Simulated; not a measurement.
# WSi2N4/WSi2N4 (MoSi2N4 type bilayer): band gap by G0W0 on PBEsol, part 2 of 3

How far does one-shot GW move the PBEsol gap of WSi2N4/WSi2N4 (MoSi2N4 type bilayer)?

PBEsol, then G0W0 on it, plane waves, PAW. Known limits of the many-body steps: not at the basis limit; coarse mesh for a sheet; no spin-orbit coupling.

So far: The starting structure; Relaxing the structure.

### 3. The PBEsol band structure

Levels along a band path, at the cheap level, show where the edges lie and whether the meshes to come will hold them.

This step: DFT, PBEsol, plane waves, PAW; PAW set soft_1.

The cell differs from the one that the last finished run ended in (c 61.400 → 57.600 Å).

input.yaml

```yaml
crystal:
  lattice:
    - [2.8823017228, 0.0, 0.0]
    - [-1.4411508614, 2.4961465133, 0.0]
    - [0.0, 0.0, 57.6]
  atoms:
    - { symbol: W, position: [0.0, 0.0, 0.4113375034] }
    - { symbol: "N", position: [0.3333333333, 0.6666666667, 0.4328991526] }
    - { symbol: "N", position: [0.3333333333, 0.6666666667, 0.3897601813] }
    - { symbol: Si, position: [0.3333333333, 0.6666666667, 0.4630005138] }
    - { symbol: Si, position: [0.3333333333, 0.6666666667, 0.3596381681] }
    - { symbol: "N", position: [0.6666666667, 0.3333333333, 0.4717574588] }
    - { symbol: "N", position: [0.6666666667, 0.3333333333, 0.3508165489] }
    - { symbol: W, position: [0.3333333333, 0.6666666667, 0.5886624966] }
    - { symbol: "N", position: [0.0, 0.0, 0.6102398187] }
    - { symbol: "N", position: [0.0, 0.0, 0.5671008474] }
    - { symbol: Si, position: [0.0, 0.0, 0.6403618319] }
    - { symbol: Si, position: [0.0, 0.0, 0.5369994862] }
    - { symbol: "N", position: [0.6666666667, 0.3333333333, 0.6491834511] }
    - { symbol: "N", position: [0.6666666667, 0.3333333333, 0.5282425412] }
  periodic: [true, true, false]
kpoints:
  mp_grid: { grid: [9, 9, 1] }
  band_path:
    path:
      - [0, 0, 0]
      - [0.5, 0, 0]
      - [0.3333333333333, 0.3333333333333, 0]
      - [0, 0, 0]
    npoints: 10
hamiltonian:
  xc: pbesol
  pseudopotentials: { kind: paw, paw: { folder: soft_1 }, xc_functional: pbe }
scf:
  occupations: { method: fermi_dirac, width: 0.02 }
  n_extra_bands: 8
output:
  eigenvalues: true
  forces: true
  stress: true
  write_density: true
  write_potential: true
  elf: true
  volumetric_format: npy
```

Command:

```bash
$ dft run input.yaml --threads 3 --pin off --max-ram 92160MiB --backend cuda --events-out ev --progress --plain --runs-dir out --devices 1 --max-vram 13GiB
```

Numbers of over 12 decimals in the logs are rounded to 6 here.

The log of the run:

```text
[...]
GPUs: using 1 of 1 available (devices: 1).
[...]
GPU FFT provider: cuFFT
GPU libraries: cuBLAS 13.8.2, cuFFT 12.4.0, cuSOLVER 12.3.4
Crystal: 14 atoms, lattice volume = 414.412 Å³
Basis set: ecut = 420 eV, 8101 PW (Γ), exchange–correlation on 40×40×800 points (8 copies of the dense FFT grid, shifted against one another)
Bands: 50, of which v1, the nominal top of the filled ones, is band 42 counted from 1 (41 counted from 0)
Symmetry: 12 space group operations
[...]
k-points: 12 of 81
[...]
GPU buffer pool allocated for 160000 grid points (all kernels)
[...]
SCF iter   1: F=—  HF=-26058.092773 eV  |F-HF|=—  |Δ(HF+E_count)|=         —  Δρ=1.03e-1  dr2=4.74e1  ethr=3.10e-3  ⟨swp⟩=14.6  Hψ=4865  notcnv=0
[...]
SCF iter  12: F=-26044.106925 eV  HF=-26044.106925 eV  |F-HF|=4.10e-9  |Δ(HF+E_count)|=   5.00e-8  Δρ=1.66e-6  dr2=1.39e-8  ethr=1.19e-10  ⟨swp⟩=16.3  Hψ=7530  notcnv=0
SCF 1 converged in 12 iterations: F = -26044.106925 eV  dr2 = 1.39e-8
  Residual-converged pass: ⟨swp⟩=1.1  Hψ=659  notcnv=0  max |occ|·‖R‖ = 7.0e-9 eV (tolerance 1.0e-8 eV)  dr2=1.39e-8  dr2_onsite=4.88e-10  max |Δocc| = 0.0e0
[...]
NSCF: frozen V_eff on 31 k-points
WARN: The output density's exchange-correlation potential varies sharply where the density is thin. Do not read a vacuum level from v_tot or v_xc, or from such a field of the output density. On a cell that repeats whose density bears no net charge and no dipole along the vacuum's axis use v_es (v_loc + v_h of the components); under efield.dipole_correction with no amplitude use v_es + v_field, which holds any externa [...]
SCF converged after 12 iterations
Free energy (F): -26044.106925 eV
[...]
Internal energy: -26044.106925 eV  (E = F + TS)
E sigma→0 (E₀):  -26044.106925 eV
Fermi energy:    -4.127058 eV
[...]
--- Forces (eV/Å), atoms counted from 1 ---
  atom   1  W      0.00000000     0.00000000    -0.02594879
  atom   2  N      0.00000000    -0.00000000     0.01173699
  atom   3  N      0.00000000    -0.00000000    -0.02200115
  atom   4  Si     0.00000000    -0.00000000     0.00625518
  atom   5  Si     0.00000000    -0.00000000    -0.08606519
  atom   6  N      0.00000000     0.00000000     0.00598651
  atom   7  N      0.00000000     0.00000000    -0.03766811
  atom   8  W     -0.00000000    -0.00000000     0.02594879
  atom   9  N     -0.00000000     0.00000000     0.02200115
  atom  10  N      0.00000000     0.00000000    -0.01173699
  atom  11  Si     0.00000000     0.00000000     0.08606519
  atom  12  Si    -0.00000000     0.00000000    -0.00625518
  atom  13  N      0.00000000    -0.00000000     0.03766811
  atom  14  N     -0.00000000    -0.00000000    -0.00598651
  max |Σ_I F_I| component: 4.63e-17 eV/Å
--- 2D stress c σ (N/m, compression-positive) ---
        7.231407      -0.000000       0.000000
       -0.000000       7.231407       0.000000
        0.000000       0.000000       0.000000
  P = ½ c Tr σ = 7.2314 N/m
--- Band table (eV; the first three rows and the last of 12) ---
  k-point 0: bands = [... 38 lower, -8.0370, -7.6761, -5.2124, -5.1405, -2.2194, -2.2194, -2.2193, -2.2193, ... 4 higher]
  k-point 1: bands = [... 38 lower, -7.7732, -7.5678, -5.4901, -5.4603, -2.4612, -2.3780, -2.2165, -2.2160, ... 4 higher]
  k-point 2: bands = [... 38 lower, -7.9016, -7.6517, -6.3021, -6.2921, -2.2887, -2.2094, -2.1174, -2.1166, ... 4 higher]
  k-point 11: bands = [... 38 lower, -7.8306, -7.6055, -5.5413, -5.5130, -3.0863, -3.0863, -0.4147, -0.4147, ... 4 higher]
```

It took 13 s on 1 × NVIDIA H100 80GB HBM3 (shared by 6 runs) with 3 threads of AMD EPYC 7R13 (Zen 3), shared host; peak memory 1.1 GiB; 14 s of CPU time.

Reading the cycles: dr2 is the Hartree energy of the density residual (eV), the measure of convergence; HF is the Harris–Foulkes estimate of the energy, which meets the free energy F at convergence.

This step gave:

```
filled bands                    : 42
gap                             : 2.054 eV
valence top at                  : Γ
conduction bottom at            : K
least direct gap                : 2.427 eV
cell height                     : 57.60 Å
thickness between outer atoms   : 17.19 Å
ionisation potential (top face) : 5.140 eV
electron affinity (top face)    : 3.086 eV
```

The gap is indirect, with the least direct gap 0.37 eV higher.

Electronic bands along the path, in eV, zero at the top of the highest nominally filled band:

```csv
point,band 39,band 40,band 41,band 42,band 43,band 44,band 45,band 46
Γ,-2.90,-2.54,-0.07,0.00,2.92,2.92,2.92,2.92
halfway,-2.77,-2.50,-1.34,-1.32,2.92,2.99,3.09,3.09
M,-2.42,-2.17,-1.39,-1.34,2.06,2.11,2.59,2.63
halfway,-2.54,-2.32,-0.92,-0.88,3.03,3.03,3.40,3.53
K,-2.69,-2.46,-0.40,-0.37,2.05,2.05,4.73,4.73
halfway,-2.77,-2.59,-1.50,-1.49,2.91,2.98,3.49,3.50
Γ,-2.90,-2.54,-0.07,0.00,2.92,2.92,2.92,2.92
```

Valence density in the ca plane at fractional y = 0.667, with atoms of N and Si and W within 0.2 Å of it. It is the smooth field of the valence electrons, not physical close to the nuclei.

Ten steps, logarithmic in the rise over the least value, from '0' (0.0 e/Å³) to '9' (5.5 e/Å³), each cell a mean:
```
22245543210135665434554444554434565421000000
22245553210135665434554444554434565421000000
43345543100124554333445665544334454310000000
65444442100012333223347898543223333210000000
87533332100011222222358999742222222100000000
87532332100011222222358999742222222100000000
75444442100012333222347998643222332210000000
44345543100123454333445665544333454310000000
```
Columns run along c (16.0 Å, from fractional 0.44 to 0.72 of the cell), rows up along a (2.9 Å). Atoms in or near the plane, at fractional coordinates: Si at (0.46, 0.33), W at (0.59, 0.33).

ELF in the ca plane at fractional y = 0.667, with atoms of N and Si and W within 0.2 Å of it. It is the smooth field of the valence electrons, not physical close to the nuclei.

Ten even steps from '0' (0.00) to '9' (0.88), each cell a mean:
```
00000000001467886211211452121114787640026899
00000000001467876211211452121114787640026899
00000000001257885235663222565324787530014677
00000000000125553478886225888852455310001233
00000000000012232698358326737983322200000001
00000000000012233698348326726983322100000000
00000000000124542488887225888862355310001123
00000000000246885336773222576434787520013677
```
Columns run along c (16.0 Å, from fractional 0.26 to 0.54 of the cell), rows up along a (2.9 Å). Atoms in or near the plane, at fractional coordinates: N at (0.43, 0.33), N at (0.39, 0.33), Si at (0.46, 0.33), Si at (0.36, 0.33).

### 4. G0W0 on the 9×9×1 mesh

Now the one-shot GW correction: screening in the RPA, then the self-energy of the levels asked for. This step takes PAW set soft_1 files.

This step: G0W0 on PBEsol, plane waves, PAW; PAW set soft_1.

Changes to input.yaml since step 3:

```diff
@@ -23,9 +23,2 @@
   mp_grid: { grid: [9, 9, 1] }
-  band_path:
-    path:
-      - [0, 0, 0]
-      - [0.5, 0, 0]
-      - [0.3333333333333, 0.3333333333333, 0]
-      - [0, 0, 0]
-    npoints: 10
 hamiltonian:
@@ -34,11 +27,9 @@
 scf:
-  occupations: { method: fermi_dirac, width: 0.02 }
-  n_extra_bands: 8
-output:
-  eigenvalues: true
-  forces: true
-  stress: true
-  write_density: true
-  write_potential: true
-  elf: true
-  volumetric_format: npy
+  occupations: { method: fixed }
+  convergence: { dr2_threshold: 1.0e-10 }
+gw:
+  n_empty_bands: 611
+  ecut_chi: 75.0
+  qp_bands: [v4, c4]
+  qp_kpoints: band_edges
+  screening: { model: contour_deformation }
```

The log of the run:

```text
GPUs: using 1 of 1 available (devices: 1).
[...]
GPU FFT provider: cuFFT
GPU libraries: cuBLAS 13.8.2, cuFFT 12.4.0, cuSOLVER 12.3.4
Crystal: 14 atoms, lattice volume = 414.412 Å³
Basis set: ecut = 420 eV, 8101 PW (Γ)
Bands: 56, of which v1, the nominal top of the filled ones, is band 42 counted from 1 (41 counted from 0)
Symmetry: 12 space group operations
[...]
k-points: 12 of 81
[...]
GPU buffer pool allocated for 160000 grid points (all kernels)
[...]
SCF iter   1: F=—  HF=-26058.086849 eV  |F-HF|=—  |Δ(HF+E_count)|=         —  Δρ=1.03e-1  dr2=4.74e1  ethr=3.10e-3  ⟨swp⟩=7.8  Hψ=3978  notcnv=0  defer=136
[...]
SCF iter  14: F=-26044.106886 eV  HF=-26044.106886 eV  |F-HF|=2.87e-10  |Δ(HF+E_count)|=  7.82e-10  Δρ=1.32e-7  dr2=8.53e-11  ethr=1.00e-12  ⟨swp⟩=25.8  Hψ=6464  notcnv=0
SCF 1 converged in 14 iterations: F = -26044.106886 eV  dr2 = 8.53e-11
[...]
the band table was solved once the SCF had ended and its energy, with any forces and stress, was formed, with the checks that follow a solve (4202 applications of the Hamiltonian). They found nothing against the state; the energy, forces and stress were not computed again (output.eigenvalues in the input reference)
[...]
G₀W₀ screening: q 1/12
[... further progress lines ...]
[...]
SCF converged after 14 iterations
Free energy (F): -26044.106886 eV
[...]
Internal energy: -26044.106886 eV  (E = F + TS)
E sigma→0 (E₀):  -26044.106886 eV
Fermi energy:    -5.140444 eV
[...]
--- Band table (eV; the first three rows and the last of 12) ---
  k-point 0: bands = [... 38 lower, -8.0368, -7.6760, -5.2123, -5.1404, -2.2193, -2.2193, -2.2192, -2.2192, ... 10 higher]
  k-point 1: bands = [... 38 lower, -7.7731, -7.5677, -5.4900, -5.4602, -2.4611, -2.3779, -2.2164, -2.2159, ... 10 higher]
  k-point 2: bands = [... 38 lower, -7.9015, -7.6515, -6.3020, -6.2920, -2.2886, -2.2093, -2.1173, -2.1165, ... 10 higher]
  k-point 11: bands = [... 38 lower, -7.8305, -7.6053, -5.5412, -5.5129, -3.0862, -3.0862, -0.4146, -0.4146, ... 10 higher]
  ° read free of the cell's end (the report's vacuum.weakly_bound_levels)
--- G₀W₀: contour deformation, 6 samples at zero and on the imaginary axis and 2 off it, 81 q-points, 611 empty bands' worth ---
  eigenvalues of the whole cell's RPA ε∞ on this k-mesh (on a slab, of 1 + 4πα/V) = 1.2639, 3.4913, 3.4913; static W/v taken at q = 0 is 0.415574
  bands read: the sum over 653 bands ends inside a degenerate multiplet in 1 slot, whose members it reads at an even weight; the widest, k=11: bands 653 to 654 (counted from 1) at 1/2 each
  gw.qp_kpoints: band_edges: 9 of 12 stored k-points solved, in 1 pass; an edge of the gap read off the rows below is read off those points alone
    valence top: of the k-points left out ik 7 came nearest to being solved in a further pass, in band 42 (counted from 1, as in the quasiparticle table): it holds the edge there only if its correction is more favourable than any solved in that band by at least 1.318 eV; those differ by 0.215 eV
    conduction bottom: of the k-points left out ik 6 came nearest to being solved in a further pass, in band 43 (counted from 1, as in the quasiparticle table): it holds the edge there only if its correction is more favourable than any solved in that band by at least 0.891 eV; those differ by 0.134 eV
    ik  band        ε_KS         Σx   Σc(E_QP)       V_xc       Z   E_QP_lin       E_QP  E_QP is
     0    39     -8.0368   -21.1694     3.5152   -17.1997  0.7694    -8.4949    -8.4914  root
     0    40     -7.6760   -21.5274     3.5143   -17.5976  0.7711    -8.0941    -8.0915  root
     0    41     -5.2123   -20.5922     1.0482   -19.5709  0.7813    -5.1854    -5.1854  root
     0    42     -5.1404   -20.7548     1.0926   -19.6987  0.7813    -5.1039    -5.1038  root
     0    43     -2.2192   -15.1966    -3.7943   -19.9934  0.7748    -1.2005    -1.2167  root
     0    44     -2.2192   -15.1966    -3.7943   -19.9934  0.7748    -1.2005    -1.2167  root
     0    45     -2.2192   -15.1966    -3.7943   -19.9934  0.7748    -1.2005    -1.2167  root
     0    46     -2.2192   -15.1966    -3.7943   -19.9934  0.7748    -1.2005    -1.2167  root
     1    39     -7.7731   -21.8196     3.4653   -18.0415  0.7697    -8.0872    -8.0858  root
     1    40     -7.5677   -21.8322     3.5118   -17.9631  0.7714    -7.9269    -7.9250  root
     1    41     -5.4900   -20.7586     1.2877   -19.4700  0.7788    -5.4909    -5.4909  root
     1    42     -5.4602   -20.7967     1.3023   -19.4966  0.7790    -5.4580    -5.4580  root
     1    43     -2.4611   -14.0250    -3.8168   -18.7917  0.7850    -1.4980    -1.5113  root
     1    44     -2.3779   -14.3566    -3.8048   -19.1333  0.7823    -1.3918    -1.4062  root
     1    45     -2.2164   -15.3154    -3.8365   -20.1483  0.7753    -1.2040    -1.2200  root
     1    46     -2.2159   -15.3165    -3.8365   -20.1495  0.7753    -1.2035    -1.2195  root
     2    39     -7.9015   -21.4809     3.5327   -17.5358  0.7680    -8.3165    -8.3139  root
     2    40     -7.6515   -21.6763     3.5174   -17.7502  0.7697    -8.0627    -8.0602  root
     2    41     -6.3020   -20.3674     1.5558   -18.7449  0.7738    -6.3687    -6.3687  root
     2    42     -6.2920   -20.3930     1.5647   -18.7615  0.7738    -6.3589    -6.3588  root
     2    43     -2.2886   -14.1066    -3.9007   -18.9499  0.7840    -1.3322    -1.3460  root
     2    44     -2.2093   -14.3768    -3.8906   -19.2316  0.7817    -1.2303    -1.2453  root
     2    45     -2.1173   -15.6425    -4.0228   -20.6509  0.7760    -1.1157    -1.1318  root
     2    46     -2.1165   -15.6451    -4.0228   -20.6537  0.7759    -1.1147    -1.1308  root
     3    39     -7.8153   -21.2827     3.5358   -17.2476  0.7675    -8.3185    -8.3145  root
     3    40     -7.5397   -21.5544     3.5092   -17.5808  0.7695    -8.0074    -8.0041  root
     3    41     -6.7019   -20.0605     1.7478   -18.1754  0.7732    -6.8394    -6.8391  root
     3    42     -6.6501   -20.2105     1.8165   -18.2513  0.7736    -6.7931    -6.7929  root
     3    43     -2.1842    -9.2611    -4.3203   -14.5468  0.8047    -1.2054    -1.2188  root
     3    44     -2.1640    -9.1375    -4.3499   -14.4582  0.8043    -1.1794    -1.1932  root
     3    45     -2.0926   -11.8283    -4.2148   -17.0162  0.7910    -1.1043    -1.1196  root
     3    46     -2.0661   -11.9427    -4.2129   -17.1247  0.7905    -1.0819    -1.0971  root
     4    39     -7.6013   -21.3984     3.5722   -17.2934  0.7683    -8.1388    -8.1342  root
     4    40     -7.3419   -21.6477     3.5452   -17.6121  0.7703    -7.8359    -7.8323  root
     4    41     -6.5597   -20.0377     1.7653   -18.1182  0.7778    -6.7142    -6.7139  root
     4    42     -6.5094   -20.1868     1.8419   -18.1858  0.7779    -6.6689    -6.6685  root
     4    43     -2.9631    -8.2710    -4.1924   -13.3509  0.8121    -2.0654    -2.0757  root
     4    44     -2.9168    -8.4285    -4.2046   -13.5449  0.8110    -1.9939    -2.0049  root
     4    45     -2.4444    -8.1805    -4.2937   -13.4443  0.8085    -1.4611    -1.4743  root
     4    46     -2.4135    -8.3950    -4.3145   -13.6944  0.8079    -1.4150    -1.4287  root
[...]
10    43     -2.4314   -16.9296    -3.6868   -21.5298  0.7765    -1.5052    -1.5180  root
    10    44     -2.4277   -16.9443    -3.6846   -21.5437  0.7764    -1.5001    -1.5130  root
    10    45     -1.0350    -8.8826    -4.5647   -14.4049  0.7964    -0.0612    -0.0774  root
    10    46     -0.8650    -9.5280    -4.6388   -15.2129  0.7880     0.2026     0.1811  root
    11    39     -7.8305   -21.1748     3.4362   -17.1052  0.7665    -8.4707    -8.4638  root
    11    40     -7.6053   -21.3429     3.3891   -17.3987  0.7704    -8.1652    -8.1605  root
    11    41     -5.5412   -20.7022     1.0974   -19.6599  0.7818    -5.4861    -5.4861  root
    11    42     -5.5129   -20.7929     1.1437   -19.7051  0.7816    -5.4571    -5.4571  root
    11    43     -3.0862   -16.7192    -3.3206   -20.9084  0.7832    -2.2083    -2.2176  root
    11    44     -3.0862   -16.7192    -3.3206   -20.9084  0.7832    -2.2083    -2.2176  root
    11    45     -0.4146   -14.0496    -4.9320   -19.9505  0.7656     0.5789     0.5543  root
    11    46     -0.4146   -14.0496    -4.9320   -19.9505  0.7656     0.5789     0.5543  root
```

The job ended after 3.6 min (1 × NVIDIA H100 80GB HBM3 (shared by 6 runs) with 3 threads; peak memory 3.2 GiB).

Numbers from this step:

```
bands summed                                 : 653
plane waves in the screening matrix          : 573
q-points in the mesh                         : 81
G0W0 gap on the mesh                         : 2.886 eV
k of the valence top                         : 0, 0, 0
k of the conduction bottom                   : 0.3333, 0.3333, 0
starting gap on the mesh                     : 2.054 eV
Z at the valence top                         : 0.7813
Z at the conduction bottom                   : 0.7832
least direct G0W0 gap on the computed points : 3.239 eV
```

The gap on the mesh goes from 2.05 eV to 2.89 eV, a correction of +0.83 eV. Between the two edge states, bare exchange in place of the xc potential would open the gap by 5.25 eV, and correlation takes back 4.41 eV.

Limits: finite bands, cutoff and mesh; coarse mesh for a sheet; no spin-orbit coupling. v1 is the top filled band, c1 the lowest empty one. Levels before and after the correction, in eV, zero at the valence-band top of each column:

```csv
,conduction bottom,valence top
Kohn-Sham,2.05,0.00
G0W0,2.89,0.00
```

```csv
,level,occupation,energy (eV)
Kohn-Sham,Γ v3,2,-2.536
Kohn-Sham,Γ v2,2,-0.072
Kohn-Sham,Γ v1,2,0.000
Kohn-Sham,Γ c1-c3,0,2.921
Kohn-Sham,(0.333 0.333 0) v3,2,-2.465
Kohn-Sham,(0.333 0.333 0) v2,2,-0.401
Kohn-Sham,(0.333 0.333 0) v1,2,-0.372
Kohn-Sham,(0.333 0.333 0) c1-c2,0,2.054
Kohn-Sham,(0.333 0.333 0) c3,0,4.726
G0W0,Γ v3,2,-2.988
G0W0,Γ v2,2,-0.082
G0W0,Γ v1,2,0.000
G0W0,Γ c1-c3,0,3.887
G0W0,(0.333 0.333 0) v3,2,-3.057
G0W0,(0.333 0.333 0) v2,2,-0.382
G0W0,(0.333 0.333 0) v1,2,-0.353
G0W0,(0.333 0.333 0) c1-c2,0,2.886
G0W0,(0.333 0.333 0) c3,0,5.658
```

The parts of the quasiparticle energy at the two band edges (eV; QP = start + Σx + Σc − Vxc):

```csv
run,edge,start,Σx,Σc,Vxc,Z,QP
G0W0,valence top,-5.14,-20.75,1.09,-19.70,0.78,-5.10
G0W0,conduction bottom,-3.09,-16.72,-3.32,-20.91,0.78,-2.22
```

(Continued in part 3 of 3.)

[Paths, hosts, dates, memory and timing lines, banners, echoed tables and standing remarks are left out of the program output.]

[Logs are printed without paths, hosts, clocks, repeated set-up lines and the standing remarks that a program may print on its own settings, such as how far it seeks lower states.]

[Runs of the session that timed out or met a known fault of the program may be left out.]

[Cells called generated may have been cut or substituted from an entry of the Crystallography Open Database or the Materials Project.]

[Hosts, paths, dates, database ids (printed as entryN), source tags and the programs' standing remarks are cut or masked in the printed files.]
